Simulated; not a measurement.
# 1T-SiSTe monolayer: dipole of the cell against applied field, fitted and tested on a withheld row

System: 1T-SiSTe monolayer, 1 Te, 1 Si and 1 S in the cell. Cell as run: a = 3.459, b = 3.459, c = 20.988 Å, angles 90.0, 90.0, 120.0°, 3 atoms. From the study “1T-SiSTe monolayer in a perpendicular field”.

Method: plane-wave DFT, LDA, built-in PAW; response to a field along the normal, atoms held. The program's warnings: xc potential rough in thin density. There is no gap over 0.03 eV, with or without the field. The field series itself is without spin-orbit coupling.

Computed values, one withheld:

```csv
applied field (V/Å),dipole of the cell (e·Å)
-0.3,-0.1284
-0.1,-0.0671
0,-0.0365
0.1,?
0.5,0.1172
```

**Question.** Choose a law, fit it, and give the withheld dipole of the cell (applied field = 0.1 V/Å).

**Law.** In a weak field the induced dipole is proportional to the field, so the points should lie on a straight line whose intercept is the permanent dipole. In symbols, p = c0 + c1 F, with dipole of the cell in e·Å.

**Fit.** Least squares on 4 rows: the means are 0.025 for F and -0.0287 for the value; the sums about the means are Sxx = 0.3475 and Sxy = 0.1067. So c1 = Sxy/Sxx = 0.30705 and c0 = -0.0287 − c1 × 0.025 = -0.036376.

```csv
applied field (V/Å),computed,fit,computed − fit
-0.3,-0.1284,-0.12849,0.00009
-0.1,-0.0671,-0.06708,-0.00002
0,-0.0365,-0.03638,-0.00012
0.5,0.1172,0.11715,0.00005
```

The slope, 0.307 e Å²/V, is the response of the cell; times 14.40 eV Å it is a polarisability volume α of 4.42 Å³. Over the cell's area of 10.36 Å², 4πα/A = 5.36 Å, which in a slab model is d (1 − 1/ε).

**Prediction.** At applied field = 0.1 V/Å the law predicts -0.00567 e·Å. The computed value is -0.0058 e·Å, 0.00013 below the prediction. The row lies between fitted rows, so this is an interpolation. The miss is 1.6 times the rms residual of the fit, 0.00008.

Wall times in the study that this comes from, which may hold more runs than are used here (LDA, SiTeS, 3 atoms, k-mesh 18×18×1, cutoff 420 eV), all on 2 threads of Arm Neoverse V1, shared host:

| run | runs | wall time |
| --- | --- | --- |
| SCF, bands and DOS | 2 | 23 to 24 s each |
| SCF and bands | 3 | 13 to 14 s each |

[Logs are printed without paths, hosts, clocks, repeated set-up lines and the standing remarks that a program may print on its own settings, such as how far it seeks lower states.]

[Hosts, paths, dates, database ids (printed as entryN), source tags and the programs' standing remarks are cut or masked in the printed files.]

[Maps of the electrostatic potential energy from the program leave out the sawtooth potential of an applied field or a dipole correction, so their vacuum need not be flat; planar profiles and work functions include it.]
